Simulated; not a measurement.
Entries from a set of simulations; values are calculated unless marked as measured.

## Gap series from Pd(100) / 4.0 Å vacuum / Pd(100)

The cell holds 26 atoms: 26 Pd. Cell: a = 2.751 Å, b = 2.751 Å, c = 64.678 Å, α = 90.0°, β = 90.0°, γ = 90.0°. It derives from Pd. Regions: left lead, 13 atoms (13 Pd); right lead, 13 atoms (13 Pd). Vacuum lies along c.

* method: plane-wave DFT, PBE, PAW files; density and current solved under bias between two reservoirs (Landauer), atoms on ideal sites; PAW set soft_1 (and 2 further levels or steps)
* program: unnamed code
* settings of one run: cutoff 420 eV, 7×7×1 k-mesh, Fermi-Dirac occupations, smearing width 0.1 eV, left face Pd(100), right face Pd(100), gap 4 A, plane to plane, PAW set soft 1
* cost: 2 runs, 39 min in all on 4 threads of Intel Xeon Platinum 8259CL at 2.50GHz (Skylake/Cascade Lake), shared host (the runs of this entry)
* notes: The program’s warnings: xc potential rough in thin density. On every other k-point the current at 5.5 Å differs by up to 5.7 % (at 0.4 V), a sign, though no proof, that the mesh serves.
* I/V at 0.4 V, gap 4 Å: 0.2686 G0 per cell
* I/V at 0.4 V, gap 5.5 Å: 0.02325 G0 per cell
* decay constant β between the two widest gaps: 1.63 Å⁻¹
* apparent barrier ħ²β²/8m from the widest gaps: 2.53 eV

Between the two widest gaps the current (at 0.4 V) falls by a factor of 5.1 per ångström (β = 1.6 Å⁻¹), an apparent barrier of 2.5 eV. The gaps are counted from plane to plane of nuclei.

[Hosts, paths, dates, database ids (printed as entryN), source tags and the programs' standing remarks are cut or masked in the printed files.]
